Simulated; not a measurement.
# Phonon-limited resistivity of TiInPt in the AlB2 type

Question: is the lattice of TiInPt in the AlB2 type stable, and if so, what are its coupling constant and resistivity?

Method: DFT PBE, scalar-relativistic, plane waves, PAW; PAW set soft_1.

The structure was built from a prototype and need not be the compound's stable phase.

### Step 1. The starting structure

It takes space group P-6m2 (No. 187, hexagonal). The conventional cell has a = 4.014 Å, b = 4.014 Å, c = 4.215 Å, α = 90.00°, β = 90.00°, γ = 120.00°. Nearest to Ti lie 6 In at 3.13 Å and 6 Pt at 3.13 Å. Nearest to In lie 3 Pt at 2.32 Å and 6 Ti at 3.13 Å. Pt has 3 In at 2.32 Å and 6 Ti at 3.13 Å nearest. Farther neighbours are not listed.

### Step 2. Rough relaxation

The start is far from rest, so a relaxation with loose thresholds does the first part.

The input, input.yaml:

```yaml
crystal:
  lattice:
    - [4.01404, 0.0, 0.0]
    - [-2.00702, 3.47626, 0.0]
    - [0.0, 0.0, 4.21475]
  atoms:
    - { symbol: Ti, position: [0.0, 0.0, 0.0] }
    - { symbol: In, position: [0.33333333, 0.66666667, 0.5] }
    - { symbol: Pt, position: [0.66666667, 0.33333333, 0.5] }
kpoints:
  mp_grid: { grid: [6, 6, 6] }
hamiltonian:
  xc: pbe
  pseudopotentials: { kind: paw, paw: { folder: soft_1 } }
scf:
  occupations: { method: gaussian, width: 0.1 }
output:
  forces: true
  stress: true
  eigenvalues: true
relax:
  adjacent_minimum: "off"
  f_tol: 0.05
  max_steps: 80
  cell: { stress_tol: 0.5 }
```

On the command line:

```sh
dft run input.yaml --threads 4 --pin off --max-ram 12288MiB --backend cpu --events-out ev --progress --plain --runs-dir out
```

Numbers of over 12 decimals in the logs are rounded to 6 here.

Log:

```text
The last accepted step is kept in <dir> (removed where the run ends without a failure and the disk answers)
Engine: dft, aarch64-unknown-linux-gnu
Pseudopotentials: kind: paw
Pseudopotential: Ti, paw, valence charge 12, recommended cutoff 420 eV (normal), soft_1/Ti.paw
Pseudopotential: In, paw, valence charge 13, recommended cutoff 420 eV (normal), soft_1/In.paw
Pseudopotential: Pt, paw, valence charge 18, recommended cutoff 420 eV (normal), soft_1/Pt.paw
Functional definition: PBE
  parameter kappa = 0.804
  parameter beta = 0.066725
  exchange = pbe_x(kappa = kappa, mu = beta*pi^2/3)
  correlation = pbe_c(beta = beta)
Crystal: 3 atoms, lattice volume = 58.812 Å³
Basis set: ecut = 420 eV, 1167 PW (Γ), exchange–correlation on 54×54×60 points (8 copies of the dense FFT grid, shifted against one another)
Bands: 26, of which v1, the nominal top of the filled ones, is band 22 counted from 1 (21 counted from 0)
Symmetry: 12 space group operations
Space group: P-6m2 (ITA 187), of the structure as read, at distance tolerance 3.9e-5 Å
k-points: 28 of 216 (time reversal used)
Non-local potential: Ti, projectors of the file, l = 0: 3, l = 1: 2, l = 2: 3, l = 3: 1
Non-local potential: In, projectors of the file, l = 0: 2, l = 1: 2, l = 2: 2, l = 3: 1
Non-local potential: Pt, projectors of the file, l = 0: 3, l = 1: 2, l = 2: 2, l = 3: 1
PAW form: soft (Blöchl's): semilocal exchange-correlation on the pseudo side does not see the compensation charge
PAW one-centre angular grid: Ti, 590 points (default); XC on 64 Gauss nodes
PAW one-centre angular grid: In, 590 points (default); XC on 64 Gauss nodes
PAW one-centre angular grid: Pt, 590 points (default); XC on 64 Gauss nodes
Initial density: superposition of atomic densities (chi_scale 0.1, normalization cell, long waves kept (reshape's long-wave potential 0.00 eV rms))
Initial wavefunctions: pseudopotential atomic-orbital guess
Functional: x = pbe(κ = 0.804, μ = 0.219515), c = pbe(β = 0.066725)
SCF iter   1: F=—  HF=-20623.979031 eV  |F-HF|=—  |Δ(HF+E_count)|=         —  Δρ=2.19e-1  dr2=5.63e1  ethr=3.10e-3  ⟨swp⟩=5.4  Hψ=2668  notcnv=0
preconditioner: auto → Kerker (q_TF=auto, 2.590 Å⁻¹)  [metal: Δε(μ)=0.002 eV  Ē_g=7.808 eV  σ=0.100 eV  W_gap=0.01  n_scr=20 (ndim 8)  ℏωp=25.2 eV  f_vac=0.000  D(μ)=8.86/eV (n_scr^D=144)]
SCF iter   2: F=—  HF=-20621.704048 eV  |F-HF|=—  |Δ(HF+E_count)|=    2.27e0  Δρ=1.20e-1  dr2=1.72e1  ethr=3.10e-3  ⟨swp⟩=2.0  Hψ=1259  notcnv=0
SCF iter   3: F=—  HF=-20620.604222 eV  |F-HF|=—  |Δ(HF+E_count)|=    1.10e0  Δρ=4.14e-2  dr2=2.24e0  ethr=3.10e-3  ⟨swp⟩=2.0  Hψ=1092  notcnv=0
SCF iter   4: F=—  HF=-20620.427340 eV  |F-HF|=—  |Δ(HF+E_count)|=   1.77e-1  Δρ=1.63e-2  dr2=3.70e-1  ethr=3.10e-3  ⟨swp⟩=2.1  Hψ=1045  notcnv=0
SCF iter   5: F=—  HF=-20620.389836 eV  |F-HF|=—  |Δ(HF+E_count)|=   3.75e-2  Δρ=5.07e-3  dr2=3.55e-2  ethr=8.62e-4  ⟨swp⟩=2.0  Hψ=857  notcnv=0  defer=1
SCF iter   6: F=—  HF=-20620.385948 eV  |F-HF|=—  |Δ(HF+E_count)|=   3.89e-3  Δρ=9.85e-4  dr2=1.26e-3  ethr=8.25e-5  ⟨swp⟩=1.2  Hψ=848  notcnv=0  defer=1
SCF iter   7: F=—  HF=-20620.385846 eV  |F-HF|=—  |Δ(HF+E_count)|=   1.02e-4  Δρ=3.05e-4  dr2=7.43e-5  ethr=2.93e-6  ⟨swp⟩=1.9  Hψ=933  notcnv=0  defer=1
SCF iter   8: F=—  HF=-20620.385822 eV  |F-HF|=—  |Δ(HF+E_count)|=   2.38e-5  Δρ=7.97e-5  dr2=6.20e-6  ethr=1.73e-7  ⟨swp⟩=1.8  Hψ=796  notcnv=0  defer=1
SCF iter   9: F=—  HF=-20620.385821 eV  |F-HF|=—  |Δ(HF+E_count)|=   3.64e-7  Δρ=2.51e-5  dr2=5.11e-7  ethr=1.44e-8  ⟨swp⟩=2.1  Hψ=905  notcnv=0  defer=1
SCF iter  10: F=-20620.385821 eV  HF=-20620.385821 eV  |F-HF|=5.84e-8  |Δ(HF+E_count)|=   5.46e-9  Δρ=8.99e-6  dr2=7.09e-8  ethr=2.33e-10  ⟨swp⟩=5.1  Hψ=2873  notcnv=0
SCF 1 converged in 10 iterations: F = -20620.385821 eV  dr2 = 7.09e-8
  greatest PAW one-centre occupation: 1.000 electrons in one spin orbital (limit 2), on the Pt atom at site 2 (counted from 0), in its partial waves of l = 0
relax step   1: F+E_penalty+E_count = -20620.38582133 eV  Δ(F+E_penalty+E_count) = +0.000e0 eV  max|allowed force component| = 4.318e-17 eV/Å  Δτ_max = 0.0000 Å  P = +24.397 GPa  Ω = 58.812 Å³  (10 SCF iters, dr2 threshold 1.00e-7 eV, accepted)
Crystal: 3 atoms, lattice volume = 63.323 Å³
Basis set: ecut = 420 eV, 1219 PW (Γ), exchange–correlation on 54×54×60 points (8 copies of the dense FFT grid, shifted against one another)
Initial density: handed on by an earlier stage of this run
Initial wavefunctions: those handed on with the density
iter 1 solved again at ethr=1.11e-4 eV; its pass at ethr=3.10e-3 eV (dr2=4.76e-2 eV) is discarded
SCF iter   1: F=—  HF=-20621.502950 eV  |F-HF|=—  |Δ(HF+E_count)|=         —  Δρ=6.85e-3  dr2=4.75e-2  ethr=1.11e-4  ⟨swp⟩=1.0  Hψ=4141  notcnv=0
preconditioner: auto → Kerker (q_TF=auto, 2.558 Å⁻¹)  [metal: Δε(μ)=0.015 eV  Ē_g=8.377 eV  σ=0.100 eV  W_gap=0.09  n_scr=20 (ndim 8)  ℏωp=24.2 eV  f_vac=0.000  D(μ)=8.12/eV (n_scr^D=132)]
SCF iter   2: F=—  HF=-20621.501107 eV  |F-HF|=—  |Δ(HF+E_count)|=   1.84e-3  Δρ=3.72e-3  dr2=1.30e-2  ethr=1.10e-4  ⟨swp⟩=1.1  Hψ=730  notcnv=0
SCF iter   3: F=—  HF=-20621.500574 eV  |F-HF|=—  |Δ(HF+E_count)|=   5.33e-4  Δρ=6.04e-4  dr2=3.00e-4  ethr=3.02e-5  ⟨swp⟩=1.8  Hψ=833  notcnv=0
SCF iter   4: F=—  HF=-20621.500545 eV  |F-HF|=—  |Δ(HF+E_count)|=   2.84e-5  Δρ=1.57e-4  dr2=2.04e-5  ethr=6.97e-7  ⟨swp⟩=2.0  Hψ=952  notcnv=0
SCF iter   5: F=—  HF=-20621.500545 eV  |F-HF|=—  |Δ(HF+E_count)|=   3.13e-7  Δρ=5.65e-5  dr2=1.77e-6  ethr=4.75e-8  ⟨swp⟩=2.0  Hψ=1108  notcnv=0
SCF iter   6: F=-20621.500544 eV  HF=-20621.500545 eV  |F-HF|=8.84e-8  |Δ(HF+E_count)|=   4.64e-7  Δρ=1.71e-5  dr2=2.95e-7  ethr=6.98e-10  ⟨swp⟩=5.3  Hψ=3162  notcnv=0
SCF 2 converged in 6 iterations: F = -20621.500544 eV  dr2 = 2.95e-7
relax step   2: F+E_penalty+E_count = -20621.50054447 eV  Δ(F+E_penalty+E_count) = -1.115e0 eV  max|allowed force component| = 3.146e-16 eV/Å  Δτ_max = 0.0000 Å  P = +5.885 GPa  Ω = 63.323 Å³  energy of the carried Pulay correction = -1.314e-3 eV  (6 SCF iters, dr2 threshold 3.00e-7 eV, accepted)
Crystal: 3 atoms, lattice volume = 63.030 Å³
Basis set: ecut = 420 eV, 1207 PW (Γ), exchange–correlation on 54×54×60 points (8 copies of the dense FFT grid, shifted against one another)
iter 1 solved again at ethr=9.18e-5 eV; its pass at ethr=3.10e-3 eV (dr2=3.95e-2 eV) is discarded
SCF iter   1: F=—  HF=-20622.055616 eV  |F-HF|=—  |Δ(HF+E_count)|=         —  Δρ=6.67e-3  dr2=3.83e-2  ethr=9.18e-5  ⟨swp⟩=1.3  Hψ=4053  notcnv=0
[...]
[... from here on, the SCF cycles and remarks between the steps are left out ...]
relax step   4: F+E_penalty+E_count = -20622.50893256 eV  Δ(F+E_penalty+E_count) = -4.582e-1 eV  max|allowed force component| = 1.049e-16 eV/Å  Δτ_max = 0.0000 Å  P = -1.386 GPa  Ω = 61.594 Å³  energy of the carried Pulay correction = -8.295e-4 eV  (6 SCF iters, dr2 threshold 3.00e-7 eV, accepted)
relax step   5: F+E_penalty+E_count = -20622.88792702 eV  Δ(F+E_penalty+E_count) = -3.790e-1 eV  max|allowed force component| = 1.018e-16 eV/Å  Δτ_max = 0.0000 Å  P = -1.911 GPa  Ω = 59.529 Å³  energy of the carried Pulay correction = -2.274e-4 eV  (6 SCF iters, dr2 threshold 3.00e-7 eV, accepted)
relax step   6: F+E_penalty+E_count = -20623.19309725 eV  Δ(F+E_penalty+E_count) = -3.052e-1 eV  max|allowed force component| = 1.049e-16 eV/Å  Δτ_max = 0.0000 Å  P = -1.078 GPa  Ω = 57.083 Å³  energy of the carried Pulay correction = +5.141e-4 eV  (7 SCF iters, dr2 threshold 3.00e-7 eV, accepted)
relax step   7: F+E_penalty+E_count = -20623.41811174 eV  Δ(F+E_penalty+E_count) = -2.250e-1 eV  max|allowed force component| = 1.164e-16 eV/Å  Δτ_max = 0.0000 Å  P = +0.416 GPa  Ω = 54.592 Å³  energy of the carried Pulay correction = +1.302e-3 eV  (8 SCF iters, dr2 threshold 3.00e-7 eV, accepted)
relax step   8: F+E_penalty+E_count = -20623.57469128 eV  Δ(F+E_penalty+E_count) = -1.566e-1 eV  max|allowed force component| = 1.103e-16 eV/Å  Δτ_max = 0.0000 Å  P = +2.661 GPa  Ω = 52.296 Å³  energy of the carried Pulay correction = +2.060e-3 eV  (6 SCF iters, dr2 threshold 3.00e-7 eV, accepted)
relax step   9: F+E_penalty+E_count = -20623.58280430 eV  Δ(F+E_penalty+E_count) = -8.113e-3 eV  max|allowed force component| = 2.143e-16 eV/Å  Δτ_max = 0.0000 Å  P = +1.277 GPa  Ω = 52.437 Å³  energy of the carried Pulay correction = +2.012e-3 eV  (6 SCF iters, dr2 threshold 3.00e-7 eV, accepted)
relax step  10: F+E_penalty+E_count = -20623.59034609 eV  Δ(F+E_penalty+E_count) = -7.542e-3 eV  max|allowed force component| = 2.082e-16 eV/Å  Δτ_max = 0.0000 Å  P = -0.177 GPa  Ω = 53.053 Å³  energy of the carried Pulay correction = +1.805e-3 eV  (6 SCF iters, dr2 threshold 3.00e-7 eV, accepted)
relax step  11: F+E_penalty+E_count = -20623.60465056 eV  Δ(F+E_penalty+E_count) = -1.430e-2 eV  max|allowed force component| = 2.051e-16 eV/Å  Δτ_max = 0.0000 Å  P = +0.419 GPa  Ω = 53.053 Å³  stress off target by 6.38e-1 GPa  SCF on the basis re-selected at this cell (its energy is not comparable with the rows above)  (6 SCF iters)
relax step  12: F+E_penalty+E_count = -20623.60497361 eV  Δ(F+E_penalty+E_count) = -3.231e-4 eV  max|allowed force component| = 3.585e-16 eV/Å  Δτ_max = 0.0000 Å  P = -0.014 GPa  Ω = 53.198 Å³  energy of the carried Pulay correction = -4.824e-5 eV  (6 SCF iters, dr2 threshold 3.00e-7 eV, accepted)
iter 1 solved again at ethr=1.39e-8 eV; its pass at ethr=3.10e-3 eV (dr2=5.96e-6 eV) is discarded
SCF iter   1: F=—  HF=-20623.604967 eV  |F-HF|=—  |Δ(HF+E_count)|=         —  Δρ=1.83e-4  dr2=3.68e-7  ethr=1.39e-8  ⟨swp⟩=4.2  Hψ=4863  notcnv=0
preconditioner: auto → none  [metal: Δε(μ)=0.051 eV  Ē_g=9.054 eV  σ=0.100 eV  W_gap=0.26  n_scr=8 (ndim 8)  ℏωp=26.5 eV  f_vac=0.000  D(μ)=3.78/eV (n_scr^D=44)]
SCF iter   2: F=—  HF=-20623.605007 eV  |F-HF|=—  |Δ(HF+E_count)|=   4.00e-5  Δρ=9.13e-5  dr2=9.19e-8  ethr=8.57e-10  ⟨swp⟩=1.3  Hψ=737  notcnv=0
iter 3 did not close the SCF: its close was put off for the readings that it lacked (scf_convergence_deferred on its scf_iter line)
SCF iter   3: F=-20623.605021 eV  HF=-20623.605021 eV  |F-HF|=1.12e-9  |Δ(HF+E_count)|=   1.39e-5  Δρ=1.60e-6  dr2=1.73e-9  ethr=2.14e-10  ⟨swp⟩=1.0  Hψ=728  notcnv=0
iter 4 did not close the SCF: its close was put off for the readings that it lacked (scf_convergence_deferred on its scf_iter line)
SCF iter   4: F=-20623.605021 eV  HF=-20623.605021 eV  |F-HF|=1.82e-11  |Δ(HF+E_count)|=  3.64e-12  Δρ=2.40e-7  dr2=1.09e-11  ethr=4.03e-12  ⟨swp⟩=2.0  Hψ=1097  notcnv=0
iter 5 did not close the SCF: its close was put off for the readings that it lacked (scf_convergence_deferred on its scf_iter line)
SCF iter   5: F=-20623.605021 eV  HF=-20623.605021 eV  |F-HF|=7.28e-12  |Δ(HF+E_count)|=  1.46e-11  Δρ=7.20e-8  dr2=1.06e-12  ethr=1.00e-12  ⟨swp⟩=1.0  Hψ=728  notcnv=0
iter 6 did not close the SCF: its close was put off for the readings that it lacked (scf_convergence_deferred on its scf_iter line)
SCF iter   6: F=-20623.605021 eV  HF=-20623.605021 eV  |F-HF|=0.00e0  |Δ(HF+E_count)|=  3.64e-12  Δρ=1.91e-8  dr2=1.11e-13  ethr=1.00e-12  ⟨swp⟩=1.0  Hψ=728  notcnv=0
SCF iter   7: F=-20623.605021 eV  HF=-20623.605021 eV  |F-HF|=3.64e-12  |Δ(HF+E_count)|=    0.00e0  Δρ=4.05e-9  dr2=4.82e-15  ethr=1.00e-12  ⟨swp⟩=1.0  Hψ=1568  notcnv=0
SCF 13 converged in 7 iterations: F = -20623.605021 eV  dr2 = 4.82e-15
relax step  13: F+E_penalty+E_count = -20623.60502065 eV  Δ(F+E_penalty+E_count) = -4.704e-5 eV  max|allowed force component| = 3.454e-16 eV/Å  Δτ_max = 0.0000 Å  P = -0.015 GPa  Ω = 53.198 Å³  stress off target by 1.72e-2 GPa  SCF on the basis re-selected at this cell (its energy is not comparable with the rows above)  (7 SCF iters)
basis re-selected at this cell: Δ(F+E_penalty+E_count) = -4.704e-5 eV, ΔP = -0.001 GPa vs the last step (what re-selecting the basis moved, of the pressure what is left beyond the Pulay correction that the steps carried, after the strain that the cell walked since its last selection, with what the two solves' SCF thresholds leave and, on support functions, any second-order correction that the steps lacked; it is no m [...]
SCF converged after 7 iterations
Free energy (F): -20623.605021 eV
Harris-Foulkes:  -20623.605021 eV  (|F-HF|=3.64e-12)
Internal energy: -20623.586136 eV  (E = F + TS)
E sigma→0 (E₀):  -20623.595578 eV
Entropy (-TS):   -0.018884 eV (-6.295 meV/atom)
Fermi energy:    16.380082 eV
--- Per-component energies (eV) ---
  E_band       = -329.775020
  E_kinetic    = 1096.495030
  E_local      = -3468.755870  (includes V_loc(G=0)·N_el)
  E_nonlocal   = 590.194698
  E_hartree    = 1364.007738
  E_xc         = -492.683914
  E_vxc        = -507.975950  (∫ρ·V_xc dr)
  E_paw        = -14734.724905  (= ΣΔE_a)
  E_vpaw       = -767.749551  (= ΣTr[D̂ρ^β])
  E_aug_tail   = 0.001144  (compensation charges beyond the density's cutoff)
  E_ewald      = -4978.120057
  E_smearing   = -0.018884  (= −TS)
  E_closure    = -0.000000  (closes the sum)
  Σ components = -20623.605021   (vs F -20623.605021, Δ=0.00e0)
--- Forces (eV/Å), atoms counted from 1 ---
  atom   1  Ti     0.00000000     0.00000000     0.00000000
  atom   2  In     0.00000000    -0.00000000     0.00000000
  atom   3  Pt     0.00000000     0.00000000     0.00000000
  max |Σ_I F_I| component: 2.96e-16 eV/Å
--- Stress (GPa, compression-positive) ---
       -0.013333      -0.000000       0.000000
        0.000000      -0.013333       0.000000
        0.000000       0.000000      -0.017227
  P = ⅓ Tr σ = -0.0146 GPa (-0.146 kbar)
--- Band table (eV; the first three rows and the last of 28) ---
  k-point 0: bands = [... 18 lower, 14.3255, 15.1313, 15.1313, 15.4065, 18.3242, 18.3242, 18.3568, 20.5162]
  k-point 1: bands = [... 18 lower, 13.4509, 15.9356, 15.9356, 15.9731, 17.7933, 17.7933, 18.5577, 21.3432]
  k-point 2: bands = [... 18 lower, 13.1707, 16.6422, 16.8434, 16.8434, 17.3140, 17.3140, 19.0661, 19.9217]
  k-point 27: bands = [... 18 lower, 13.7321, 14.9896, 16.0690, 16.1355, 16.5639, 18.4082, 18.4504, 18.7443]
--- Relaxed structure (11 steps of the walk, 11 accepted, 2 SCFs on fresh bases) ---
  F+E_penalty+E_count = -20623.60502065 eV   max|allowed force component| = 3.454e-16 eV/Å   (the final SCF, on the basis selected at the relaxed cell)
  cell:  # Å, volume = 53.1980 Å³
    - [4.619479, 0, 0.0]
    - [-2.309740, 4.000586, 0.0]
    - [0.0, 0.0, 2.878584]
  atoms:
    - { symbol: Ti, position: [0, 0, 0.0] }
    - { symbol: In, position: [0.333333, 0.666667, 0.500000] }
    - { symbol: Pt, position: [0.666667, 0.333333, 0.500000] }
```

The job ended after 14 s (4 threads of Arm Neoverse V2, shared host; peak memory 0.42 GiB; 50 s of CPU time).

The steps of the relaxation:

```csv
step,energy less that of the first step (eV),largest force component (eV/Å),pressure (GPa),volume (Å³)
1,0.0000,0.0000,24.40,58.81
2,-1.1147,0.0000,5.88,63.32
3,-1.6649,0.0000,0.93,63.03
4,-2.1231,0.0000,-1.39,61.59
5,-2.5021,0.0000,-1.91,59.53
6,-2.8073,0.0000,-1.08,57.08
7,-3.0323,0.0000,0.42,54.59
8,-3.1889,0.0000,2.66,52.30
9,-3.1970,0.0000,1.28,52.44
10,-3.2045,0.0000,-0.18,53.05
11*,-3.2188,0.0000,0.42,53.05
12,-3.2192,0.0000,-0.01,53.20
13*,-3.2192,0.0000,-0.01,53.20
```

Relaxation steps marked * repeat the geometry before them on a plane-wave basis chosen anew for their cell, so energy and pressure can jump there.

Forces are held to the 12 operations that the run works with; a distortion that breaks them can't arise in this run.

```csv
cell as run,before,after,change
a (Å),4.014,4.619,+15.1 %
b (Å),4.014,4.619,+15.1 %
c (Å),4.215,2.879,-31.7 %
volume (Å³/atom),19.60,17.73,-9.5 %
```

Final coordinates:

```xyz
3
Lattice="4.6195 0.0000 0.0000 -2.3097 4.0006 0.0000 0.0000 0.0000 2.8786" Properties=species:S:1:pos:R:3 pbc="T T T"
Ti    0.0000    0.0000    0.0000
In    0.0000    2.6671    1.4393
Pt    2.3097    1.3335    1.4393
```

Numbers from this step:

```
pressure          : -0.01463 GPa
volume per atom   : 17.73 Å³/atom
metallic on mesh  : yes
gap on the k-mesh : 0 eV
```

The largest force is now zero by symmetry and the largest stress component 0.017 GPa.

### Step 3. Relaxation

The structure is brought to rest under this functional.

input.yaml, the sections that differ from step 2:

```yaml
crystal:
  lattice:
    - [4.6194792441, 0.0, 0.0]
    - [-2.309739622, 4.0005863776, 0.0]
    - [0.0, 0.0, 2.8785844116]
  atoms:
    - { symbol: Ti, position: [0.0, 0.0, 0.0] }
    - { symbol: In, position: [0.3333333333, 0.6666666667, 0.5] }
    - { symbol: Pt, position: [0.6666666667, 0.3333333333, 0.5] }
kpoints:
  mp_grid: { grid: [9, 9, 10] }
relax:
  adjacent_minimum: "off"
  f_tol: 0.005
  max_steps: 80
  cell: { stress_tol: 0.05 }
# hamiltonian, scf, output: as in step 2
```

Log:

```text
[the first part of the log is left out]
  E_vxc        = -508.056456  (∫ρ·V_xc dr)
  E_paw        = -14734.712706  (= ΣΔE_a)
  E_vpaw       = -767.747684  (= ΣTr[D̂ρ^β])
  E_aug_tail   = 0.001149  (compensation charges beyond the density's cutoff)
  E_ewald      = -4981.177847
  E_smearing   = -0.008240  (= −TS)
  E_closure    = 0.000000  (closes the sum)
  Σ components = -20623.661480   (vs F -20623.661480, Δ=0.00e0)
[...]
--- Stress (GPa, compression-positive) ---
       -0.000301       0.000000       0.000000
        0.000000      -0.000301       0.000000
        0.000000       0.000000      -0.005455
  P = ⅓ Tr σ = -0.0020 GPa (-0.020 kbar)
--- Band table (eV; the first three rows and the last of 72) ---
[...]
--- Relaxed structure (3 steps of the walk, 2 accepted, 1 SCFs on fresh bases) ---
[...]
cell:  # Å, volume = 53.0992 Å³
    - [4.615907, -2.8845240440160367e-11, 0.0]
    - [-2.307954, 3.997493, 0.0]
    - [0.0, 0.0, 2.877686]
  atoms:
    - { symbol: Ti, position: [0, 0, 0.0] }
    - { symbol: In, position: [0.333333, 0.666667, 0.5] }
    - { symbol: Pt, position: [0.666667, 0.333333, 0.5] }
```

The job ended after 9.9 s (4 threads; peak memory 0.47 GiB).

Little changed from the start: no atom moved by 0.005 Å and no cell edge by 0.1 %.

Numbers from this step:

```yaml
pressure: -0.002019 GPa
volume_per_atom: 17.70 Å³/atom
```

The largest force is now zero by symmetry and the largest stress component 0.0055 GPa.

### Step 4. Tight relaxation

No force is left; the cell is relaxed once more with another smearing and tight thresholds.

input.yaml, the sections that differ from step 3:

```yaml
crystal:
  lattice:
    - [4.6159072983, 0.0, 0.0]
    - [-2.3079536491, 3.9974929819, 0.0]
    - [0.0, 0.0, 2.8776858176]
  atoms:
    - { symbol: Ti, position: [0.0, 0.0, 0.0] }
    - { symbol: In, position: [0.3333333333, 0.6666666667, 0.5] }
    - { symbol: Pt, position: [0.6666666667, 0.3333333333, 0.5] }
kpoints:
  mp_grid: { grid: [6, 6, 10] }
scf:
  occupations: { method: methfessel_paxton, width: 0.2 }
relax:
  adjacent_minimum: "off"
  f_tol: 0.001
  max_steps: 60
  cell: { stress_tol: 0.01 }
# hamiltonian, output: as in step 3
```

Log:

```text
[the first part of the log is left out]
  E_vxc        = -508.061090  (∫ρ·V_xc dr)
  E_paw        = -14734.696157  (= ΣΔE_a)
  E_vpaw       = -767.717944  (= ΣTr[D̂ρ^β])
  E_aug_tail   = 0.001149  (compensation charges beyond the density's cutoff)
  E_ewald      = -4981.168309
  E_smearing   = 0.001634  (= −TS)
  E_closure    = 0.000000  (closes the sum)
  Σ components = -20623.647263   (vs F -20623.647263, Δ=0.00e0)
[...]
--- Stress (GPa, compression-positive) ---
        0.001946      -0.000000      -0.000000
       -0.000000       0.001946       0.000000
       -0.000000       0.000000      -0.003934
  P = ⅓ Tr σ = -0.0000 GPa (-0.000 kbar)
--- Band table (eV; the first three rows and the last of 42) ---
[...]
--- Relaxed structure (3 steps of the walk, 2 accepted, 1 SCFs on fresh bases) ---
[...]
cell:  # Å, volume = 53.1012 Å³
    - [4.617287, -2.887608927994375e-11, 0]
    - [-2.308644, 3.998688, 0]
    - [0, 0, 2.876074]
  atoms:
    - { symbol: Ti, position: [0, 0, 0] }
    - { symbol: In, position: [0.333333, 0.666667, 0.500000] }
    - { symbol: Pt, position: [0.666667, 0.333333, 0.500000] }
```

Run time: 5.7 s. Hardware: 4 threads; peak memory 0.44 GiB.

Little changed from the start: no atom moved by 0.005 Å and no cell edge by 0.1 %.

Numbers from this step:

- pressure: -1.37e-5 GPa

The largest force is now zero by symmetry and the largest stress component 0.0039 GPa, small enough for phonons.

(Part 1 of 3 ends here.)

[Logs are printed without paths, hosts, clocks, repeated set-up lines and the standing remarks that a program may print on its own settings, such as how far it seeks lower states.]

[Hosts, paths, dates, database ids (printed as entryN), source tags and the programs' standing remarks are cut or masked in the printed files.]
